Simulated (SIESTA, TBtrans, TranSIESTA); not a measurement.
# Transport through Na chain with one bond drawn out by 0.3 Å, first of a series, part 3 of 3

How does the conductance change along a series of junctions, the first being Na chain with one bond drawn out by 0.3 Å? The current runs along the third cell vector; the first and last atoms are layers of the leads.

SIESTA 5.4.2, TranSIESTA 5.4.2 and TBtrans 5.4.2; PBE, numerical atomic orbitals (SZP), PseudoDojo norm-conserving files converted to PSML; Green functions with half-infinite leads (the session's first sound run).

So far, transmission at the Fermi level: step 4 (transmission at zero bias, case stretch 0.3 Å) 0.990; step 6 (another cell, case stretch 0.7 Å) 0.939; step 8 (another cell, case stretch 1.2 Å) 0.809. Also open channels of the lead: 1.000 in steps 4, 6 and 8.

### 10. T(E) at 0 V, case stretch 1.8 Å

This step: PBE, numerical atomic orbitals (SZP), PseudoDojo norm-conserving files converted to PSML; open system by non-equilibrium Green functions (TBtrans 5.4.2).

The input, TBT.fdf:

```
TS.Voltage 0 eV
%block TBT.k
  1 0 0 0.0
  0 1 0 0.0
  0 0 1 0.0
%endblock TBT.k
%block TBT.Contour.line
  from -2.0125 eV to 2.0125 eV
  delta 0.025 eV
  method mid-rule
%endblock TBT.Contour.line
TBT.T.Bulk true
TBT.DOS.Gf true
TBT.T.Eig 3
TBT.Elecs.Eta 0.0001 eV
TBT.DOS.A true
TBT.Current.Orb true
%include DEV.fdf
```

Run with:

```bash
$ OMP_NUM_THREADS=1 mpirun -n 2 tbtrans TBT.fdf > s3.tbt0.out
```

Output:

```text
[set-up: chosen lines alone; mixer, timer, moment and ruler lines and repeats of a warning are left out throughout]
                           *  WELCOME TO TBtrans  *
reinit: Reading from file TBT.fdf
reinit: System Label: DEV
tbt: Number of transport k-points = 1
tbt: Electronic temperature (reference)             =  300.0000 K
tbt: No applied bias
tbt:           >> Electrodes <<
tbt: >> Left
tbt:   Chemical shift                               =    0.000000 eV
tbt:   Electronic temperature                       =  300.000000 K
[...]
tbt:   Electronic temperature                       =  300.000000 K
tbt:   Electrode self-energy imaginary Eta          =  0.1000E-03 eV
ts:              >> TBtrans contour <<
 Left principal cell is perfect!
 Right principal cell is perfect!
Region (4): [A]-device
  [ 4 -- 7 ]
  [ 1 -- 3 ]
  [ 4 -- 5 ]
  [ 8 -- 10 ]
  [ 6 -- 7 ]
Region (3): [TRI] device region
tbt: [memory] sum of electrode and sparse: 120.000 kB
tbt: Estimated file size of DEV.TBT.nc: 624.230 kB
[...]
Currents (ensure entire Fermi function window):
Left -> Right, V [V] / I [A]:  0.00000     V /  0.00000     A
Left -> Right, V [V] / P [W]:  0.00000     V /  0.00000     W
```

Run time: 0.75 s. Hardware: 2 MPI ranks of Arm Neoverse V1, shared host; peak memory 0.2 GiB.

One spin; set to 0 where a lead has no channel. The transmission by energy, zero at the Fermi level:

energy (eV), transmission and a bar:
```
   -2.000       0.00 
   -1.800       0.00 
   -1.600       0.00 
   -1.400       0.00 
   -1.200       0.00 
   -1.000       0.00 
   -0.800       0.05 #
   -0.600       0.21 #####
   -0.400       0.39 #########
   -0.200       0.52 ############
    0.000       0.58 #############
    0.200       0.61 ##############
    0.400       0.64 ##############
    0.600       0.68 ###############
    0.800       0.73 ################
    1.000       0.79 ##################
    1.200       0.86 ###################
    1.400       0.93 #####################
    1.600       0.98 ######################
    1.800       1.00 ######################
    2.000       1.34 ##############################
```

The conductance is 0.577 G0, 0.58 times that of the case stretch 0.3 Å. At the Fermi level one eigenchannel carries it, with T = 0.58.

### 11. Self-consistent junction, 0 V, box 9 × 9 × 35.5 Å, case stretch 2.5 Å

This step: PBE, numerical atomic orbitals (SZP), PseudoDojo norm-conserving files converted to PSML; open system by non-equilibrium Green functions (TranSIESTA 5.4.2).

Changed here: stretch 2.5 Å.

The input, DEV.fdf:

```
SystemLabel DEV
NumberOfAtoms 10
NumberOfSpecies 1
%block ChemicalSpeciesLabel
  1 11 Na
%endblock ChemicalSpeciesLabel
LatticeConstant 1.0 Ang
%block LatticeVectors
  9.000000 0.000000 0.000000
  0.000000 9.000000 0.000000
  0.000000 0.000000 35.500000
%endblock LatticeVectors
AtomicCoordinatesFormat Ang
%block AtomicCoordinatesAndAtomicSpecies
  4.500000 4.500000 1.650000 1
  4.500000 4.500000 4.950000 1
  4.500000 4.500000 8.250000 1
  4.500000 4.500000 11.550000 1
  4.500000 4.500000 14.850000 1
  4.500000 4.500000 20.650000 1
  4.500000 4.500000 23.950000 1
  4.500000 4.500000 27.250000 1
  4.500000 4.500000 30.550000 1
  4.500000 4.500000 33.850000 1
%endblock AtomicCoordinatesAndAtomicSpecies
XC.Functional GGA
XC.Authors PBE
PAO.BasisSize SZP
PAO.EnergyShift 0.01 Ry
PAO.SplitNorm 0.15
Mesh.Cutoff 300 Ry
ElectronicTemperature 300 K
Spin non-polarized
MaxSCFIterations 200
SCF.MustConverge true
SCF.DM.Tolerance 0.002
SCF.H.Tolerance 0.03 eV
TS.SCF.DM.Tolerance 0.0001
TS.SCF.H.Tolerance 2.205e-04 Ry
SCF.Mixer.Method Pulay
SCF.Mixer.Weight 0.1
SCF.Mixer.History 10
WriteMullikenPop 1
%block kgrid.MonkhorstPack
  1 0 0 0.0
  0 1 0 0.0
  0 0 5 0.0
%endblock kgrid.MonkhorstPack
%block TS.Elecs
  Left
  Right
%endblock TS.Elecs
%block TS.Elec.Left
  HS ELEC.TSHS
  DM-init bulk
  chemical-potential Left
  semi-inf-direction -A3
  electrode-position 1
  bulk true
  Eta 0.0001 eV
  Out-of-core true
  tbt.Out-of-core false
%endblock TS.Elec.Left
%block TS.Elec.Right
  HS ELEC.TSHS
  DM-init bulk
  chemical-potential Right
  semi-inf-direction +A3
  electrode-position end -1
  bulk true
  Eta 0.0001 eV
  Out-of-core true
  tbt.Out-of-core false
%endblock TS.Elec.Right
%block TS.ChemPots
  Left
  Right
%endblock TS.ChemPots
%block TS.ChemPot.Left
  mu V/2
  contour.eq
    begin
      C-Left
      T-Left
    end
%endblock TS.ChemPot.Left
%block TS.Contour.C-Left
  part circle
  from -80.0 eV + V/2 to -10 kT + V/2
  points 40
  method g-legendre
%endblock TS.Contour.C-Left
%block TS.Contour.T-Left
  part tail
  from prev to inf
  points 10
  method g-fermi
%endblock TS.Contour.T-Left
%block TS.ChemPot.Right
  mu -V/2
  contour.eq
    begin
      C-Right
      T-Right
    end
%endblock TS.ChemPot.Right
%block TS.Contour.C-Right
  part circle
  from -80.0 eV - V/2 to -10 kT - V/2
  points 40
  method g-legendre
%endblock TS.Contour.C-Right
%block TS.Contour.T-Right
  part tail
  from prev to inf
  points 10
  method g-fermi
%endblock TS.Contour.T-Right
TS.Elecs.Neglect.Principal true
TS.Contours.Eq.Pole 2.5 eV
%block TS.Contours.nEq
  neq
%endblock TS.Contours.nEq
%block TS.Contour.nEq.neq
  part line
  from -|V|/2 - 5 kT to |V|/2 + 5 kT
  delta 0.02 eV
  method mid-rule
%endblock TS.Contour.nEq.neq
SaveElectrostaticPotential true
DM.UseSaveDM true
SolutionMethod transiesta
TS.Voltage 0 eV
TS.SCF.dQ.Converge false
TS.Contours.nEq.Eta 0.005 eV
```

Run with:

```bash
$ OMP_NUM_THREADS=1 mpirun -n 2 siesta DEV.fdf > s4.scf0.out
```

Output:

```text
[...]
initatomlists: Number of atoms, orbitals, and projectors:     10    80    80
siesta: k-grid: Number of k-points = 3
ts: Voltage                                         =    0.0000 Volts
Attempting to read DM, EDM from TSDE file... Failed...
Attempting to read DM from file... Failed...
InitMesh: MESH = 96 x 96 x 384 = 3538944
[...]
iscf     Eharris(eV)        E_KS(eV)     FreeEng(eV)     dDmax    Ef(eV) dHmax(eV)
[...]
ts-scf:    5   -14564.497732   -14564.443755   -14564.443755  0.003846 -2.717660  0.007200
[...]
ts-q:    35.697    26.678     0.300    26.678     0.300 -0.242E-01
ts-scf:    8   -14564.432135   -14564.430523   -14564.430523  0.000080 -2.717660  0.000850
[...]
SCF Convergence by DM+H criterion
max |DM_out - DM_in|         :     0.0000800652
max |H_out - H_in|      (eV) :     0.0008503024
     Q(TS) - Q(dev)          :    -0.0242160514
SCF cycle converged after 8 iterations
Total charge                  [Q]  :     89.97578
Excess charge                [dQ]  : -2.42161E-02
siesta:         Total =  -12423.510871
siesta:         Fermi =      -2.717660
dhscf: Vacuum level (max, mean) =   -0.044463   -0.139466 eV
Job completed
```

Run time: 41 s. Hardware: 2 MPI ranks; peak memory 0.79 GiB.

The open region is not held to a fixed charge; it ends 0.024 electron under neutrality, which is small.

### 12. T(E) at 0 V, box 9 × 9 × 35.5 Å, case stretch 2.5 Å

This step: PBE, numerical atomic orbitals (SZP), PseudoDojo norm-conserving files converted to PSML; open system by non-equilibrium Green functions (TBtrans 5.4.2).

TBT.fdf is that of step 10.

Run with:

```bash
$ OMP_NUM_THREADS=1 mpirun -n 2 tbtrans TBT.fdf > s4.tbt0.out
```

Output:

```text
[set-up: chosen lines alone; mixer, timer, moment and ruler lines and repeats of a warning are left out throughout]
                           *  WELCOME TO TBtrans  *
reinit: Reading from file TBT.fdf
reinit: System Label: DEV
tbt: Number of transport k-points = 1
tbt: Electronic temperature (reference)             =  300.0000 K
tbt: No applied bias
tbt:           >> Electrodes <<
tbt: >> Left
tbt:   Chemical shift                               =    0.000000 eV
tbt:   Electronic temperature                       =  300.000000 K
[...]
tbt:   Electronic temperature                       =  300.000000 K
tbt:   Electrode self-energy imaginary Eta          =  0.1000E-03 eV
ts:              >> TBtrans contour <<
 Left principal cell is perfect!
 Right principal cell is perfect!
Region (4): [A]-device
  [ 4 -- 7 ]
  [ 1 -- 3 ]
  [ 4 -- 5 ]
  [ 8 -- 10 ]
  [ 6 -- 7 ]
Region (3): [TRI] device region
tbt: [memory] sum of electrode and sparse: 120.000 kB
tbt: Estimated file size of DEV.TBT.nc: 624.230 kB
[...]
Currents (ensure entire Fermi function window):
Left -> Right, V [V] / I [A]:  0.00000     V /  0.00000     A
Left -> Right, V [V] / P [W]:  0.00000     V /  0.00000     W
```

Run time: 0.75 s. Hardware: 2 MPI ranks; peak memory 0.2 GiB.

One spin; set to 0 where a lead has no channel. The transmission by energy, zero at the Fermi level:

energy (eV), transmission and a bar:
```
   -2.000       0.00 
   -1.900       0.00 
   -1.800       0.00 
   -1.700       0.00 
   -1.600       0.00 
   -1.500       0.00 
   -1.400       0.00 
   -1.300       0.00 
   -1.200       0.00 
   -1.100       0.00 
   -1.000       0.00 
   -0.900       0.00 
   -0.800       0.01 
   -0.700       0.03 #
   -0.600       0.07 ##
   -0.500       0.11 ###
   -0.400       0.16 ####
   -0.300       0.20 #####
   -0.200       0.24 ######
   -0.100       0.27 #######
    0.000       0.29 #######
    0.100       0.30 ########
    0.200       0.32 ########
    0.300       0.33 ########
    0.400       0.34 #########
    0.500       0.35 #########
    0.600       0.37 ##########
    0.700       0.40 ##########
    0.800       0.42 ###########
    0.900       0.46 ############
    1.000       0.49 #############
    1.100       0.54 ##############
    1.200       0.59 ###############
    1.300       0.65 #################
    1.400       0.71 ##################
    1.500       0.77 ####################
    1.600       0.83 ######################
    1.700       0.90 #######################
    1.800       0.95 #########################
    1.900       1.08 ############################
    2.000       1.16 ##############################
```

The conductance is 0.288 G0, 0.29 times that of the case stretch 0.3 Å. At the Fermi level one eigenchannel carries it, with T = 0.29. The thermopower is negative, since T(E) rises through the Fermi level.

### 13. The junction at zero bias, box 9 × 9 × 36.2 Å, case stretch 3.2 Å

This step: PBE, numerical atomic orbitals (SZP), PseudoDojo norm-conserving files converted to PSML; open system by non-equilibrium Green functions (TranSIESTA 5.4.2).

Changed here: stretch 3.2 Å.

DEV.fdf: that of step 11 with these lines changed.

```diff
@@ -10,3 +10,3 @@
   0.000000 9.000000 0.000000
-  0.000000 0.000000 35.500000
+  0.000000 0.000000 36.200000
 %endblock LatticeVectors
@@ -19,7 +19,7 @@
   4.500000 4.500000 14.850000 1
-  4.500000 4.500000 20.650000 1
-  4.500000 4.500000 23.950000 1
-  4.500000 4.500000 27.250000 1
-  4.500000 4.500000 30.550000 1
-  4.500000 4.500000 33.850000 1
+  4.500000 4.500000 21.350000 1
+  4.500000 4.500000 24.650000 1
+  4.500000 4.500000 27.950000 1
+  4.500000 4.500000 31.250000 1
+  4.500000 4.500000 34.550000 1
 %endblock AtomicCoordinatesAndAtomicSpecies
```

Run with:

```bash
$ OMP_NUM_THREADS=1 mpirun -n 2 siesta DEV.fdf > s5.scf0.out
```

Output:

```text
[...]
initatomlists: Number of atoms, orbitals, and projectors:     10    80    80
siesta: k-grid: Number of k-points = 3
ts: Voltage                                         =    0.0000 Volts
Attempting to read DM, EDM from TSDE file... Failed...
Attempting to read DM from file... Failed...
InitMesh: MESH = 96 x 96 x 384 = 3538944
[...]
iscf     Eharris(eV)        E_KS(eV)     FreeEng(eV)     dDmax    Ef(eV) dHmax(eV)
[...]
ts-scf:    5   -14564.480855   -14564.421430   -14564.421430  0.004082 -2.717576  0.007499
[...]
ts-q:    35.699    26.678     0.297    26.678     0.297 -0.278E-01
ts-scf:    8   -14564.406151   -14564.406596   -14564.406596  0.000057 -2.717576  0.000347
[...]
SCF Convergence by DM+H criterion
max |DM_out - DM_in|         :     0.0000569897
max |H_out - H_in|      (eV) :     0.0003470150
     Q(TS) - Q(dev)          :    -0.0277795971
SCF cycle converged after 8 iterations
Total charge                  [Q]  :     89.97222
Excess charge                [dQ]  : -2.77796E-02
siesta:         Total =  -12423.486944
siesta:         Fermi =      -2.717576
dhscf: Vacuum level (max, mean) =   -0.044464   -0.177461 eV
Job completed
```

Wall time 44 s (2 MPI ranks); peak memory 0.81 GiB.

The open region is not held to a fixed charge; it ends 0.028 electron under neutrality, which is small.

### 14. T(E) at 0 V, box 9 × 9 × 36.2 Å, case stretch 3.2 Å

This step: PBE, numerical atomic orbitals (SZP), PseudoDojo norm-conserving files converted to PSML; open system by non-equilibrium Green functions (TBtrans 5.4.2).

TBT.fdf is that of step 12.

Run with:

```bash
$ OMP_NUM_THREADS=1 mpirun -n 2 tbtrans TBT.fdf > s5.tbt0.out
```

Output:

```text
[set-up: chosen lines alone; mixer, timer, moment and ruler lines and repeats of a warning are left out throughout]
                           *  WELCOME TO TBtrans  *
reinit: Reading from file TBT.fdf
reinit: System Label: DEV
tbt: Number of transport k-points = 1
tbt: Electronic temperature (reference)             =  300.0000 K
tbt: No applied bias
tbt:           >> Electrodes <<
tbt: >> Left
tbt:   Chemical shift                               =    0.000000 eV
tbt:   Electronic temperature                       =  300.000000 K
[...]
tbt:   Electronic temperature                       =  300.000000 K
tbt:   Electrode self-energy imaginary Eta          =  0.1000E-03 eV
ts:              >> TBtrans contour <<
 Left principal cell is perfect!
 Right principal cell is perfect!
Region (4): [A]-device
  [ 4 -- 7 ]
  [ 1 -- 3 ]
  [ 4 -- 5 ]
  [ 8 -- 10 ]
  [ 6 -- 7 ]
Region (4): [TRI] device region
tbt: [memory] sum of electrode and sparse: 113.500 kB
tbt: Estimated file size of DEV.TBT.nc: 543.234 kB
[...]
Currents (ensure entire Fermi function window):
Left -> Right, V [V] / I [A]:  0.00000     V /  0.00000     A
Left -> Right, V [V] / P [W]:  0.00000     V /  0.00000     W
```

Wall time 0.75 s (2 MPI ranks); peak memory 0.21 GiB.

One spin; set to 0 where a lead has no channel. The transmission by energy, zero at the Fermi level:

energy (eV), transmission and a bar:
```
   -2.000      0.000 
   -1.800      0.000 
   -1.600      0.000 
   -1.400      0.000 
   -1.200      0.000 
   -1.000      0.000 
   -0.800      0.003 
   -0.600      0.016 #
   -0.400      0.043 #
   -0.200      0.073 ##
    0.000      0.094 ###
    0.200      0.105 ####
    0.400      0.114 ####
    0.600      0.128 ####
    0.800      0.149 #####
    1.000      0.183 ######
    1.200      0.234 ########
    1.400      0.309 ##########
    1.600      0.419 ##############
    1.800      0.582 ####################
    2.000      0.885 ##############################
```

The conductance is 0.0932 G0, 0.094 times that of the case stretch 0.3 Å. At the Fermi level one eigenchannel carries it, with T = 0.094. The thermopower is negative, since T(E) rises through the Fermi level.

### 15. Side by side

The series side by side:

| case | conductance (G₀) | thermopower (μV/K) |
| --- | --- | --- |
| stretch 0.3 Å | 0.9896 | -0.09105 |
| stretch 0.7 Å | 0.9384 | -0.4940 |
| stretch 1.2 Å | 0.8088 | -1.350 |
| stretch 1.8 Å | 0.5772 | -2.765 |
| stretch 2.5 Å | 0.2881 | -4.444 |
| stretch 3.2 Å | 0.09324 | -5.755 |

The runs together. Transmission against energy, zero at the Fermi level:

| energy (eV) | stretch 0.3 Å | stretch 0.7 Å | stretch 1.2 Å | stretch 1.8 Å | stretch 2.5 Å | stretch 3.2 Å |
| --- | --- | --- | --- | --- | --- | --- |
| -2.000 | 0 | 0 | 0 | 0 | 0 | 0 |
| -1.800 | 0 | 0 | 0 | 0 | 0 | 0 |
| -1.600 | 0 | 0 | 0 | 0 | 0 | 0 |
| -1.400 | 0 | 0 | 0 | 0 | 0 | 0 |
| -1.200 | 0 | 0 | 0 | 0 | 0 | 0 |
| -1.000 | 0 | 0 | 0 | 0 | 0 | 0 |
| -0.800 | 0.817 | 0.410 | 0.156 | 0.0504 | 0.0125 | 0.00254 |
| -0.600 | 0.954 | 0.766 | 0.473 | 0.214 | 0.0670 | 0.0158 |
| -0.400 | 0.978 | 0.879 | 0.672 | 0.394 | 0.157 | 0.0429 |
| -0.200 | 0.986 | 0.921 | 0.767 | 0.516 | 0.240 | 0.0734 |
| 0.000 | 0.990 | 0.939 | 0.809 | 0.578 | 0.289 | 0.0935 |
| 0.200 | 0.992 | 0.948 | 0.832 | 0.611 | 0.315 | 0.105 |
| 0.400 | 0.993 | 0.956 | 0.851 | 0.640 | 0.339 | 0.114 |
| 0.600 | 0.995 | 0.964 | 0.873 | 0.678 | 0.373 | 0.128 |
| 0.800 | 0.996 | 0.974 | 0.900 | 0.728 | 0.423 | 0.149 |
| 1.000 | 0.998 | 0.983 | 0.930 | 0.790 | 0.495 | 0.183 |
| 1.200 | 0.999 | 0.992 | 0.960 | 0.860 | 0.590 | 0.234 |
| 1.400 | 1.000 | 0.998 | 0.985 | 0.927 | 0.705 | 0.309 |
| 1.600 | 1.000 | 1.000 | 0.999 | 0.981 | 0.834 | 0.419 |
| 1.800 | 0.997 | 0.990 | 0.988 | 0.998 | 0.955 | 0.582 |
| 2.000 | 2.84 | 2.32 | 1.74 | 1.34 | 1.16 | 0.885 |

### 16. Trend over the series

This step: conductance over a series of junctions (SIESTA post-processed).

The members are gathered to read the trend.

Table of conductance by stretch:

| stretch (Å) | conductance (G0 = 2e²/h, a cell) |
| --- | --- |
| 0.30 | 0.990 |
| 0.70 | 0.938 |
| 1.20 | 0.809 |
| 1.80 | 0.577 |
| 2.50 | 0.288 |
| 3.20 | 0.0932 |

Table of thermopower by stretch:

| stretch (Å) | thermopower (μV/K) |
| --- | --- |
| 0.30 | -0.0911 |
| 0.70 | -0.494 |
| 1.20 | -1.35 |
| 1.80 | -2.77 |
| 2.50 | -4.44 |
| 3.20 | -5.76 |

### 17. Results

```yaml
conductance_stretch_0p3_a: 0.990 G₀
conductance_stretch_3p2_a: 0.0932 G₀
```

In words: The conductance goes from 0.990 to 0.0932 G0 as the stretch goes from 0.3 to 3.2 Å, falling at every step. In the case stretch 0.3 Å the junction passes 99 % of what the lead's channels allow, close to ballistic. The geometry stands as built, unrelaxed. The leads are evenly spaced chains of single atoms, an idealisation: real ones can dimerise or buckle, and some carry moments. Of the session's 19 records, 5 are not shown: repeated electrode runs and relaxations, cycles of the same form as earlier ones, some side tests of settings, or summaries that rest on unsound runs.

[Logs are printed without paths, hosts, clocks, repeated set-up lines and the standing remarks that a program may print on its own settings, such as how far it seeks lower states.]

[Hosts, paths, dates, database ids (printed as entryN), source tags and the programs' standing remarks are cut or masked in the printed files.]

[The hand estimate by Mott's formula is printed only where it lies within 25 % of the full integral.]
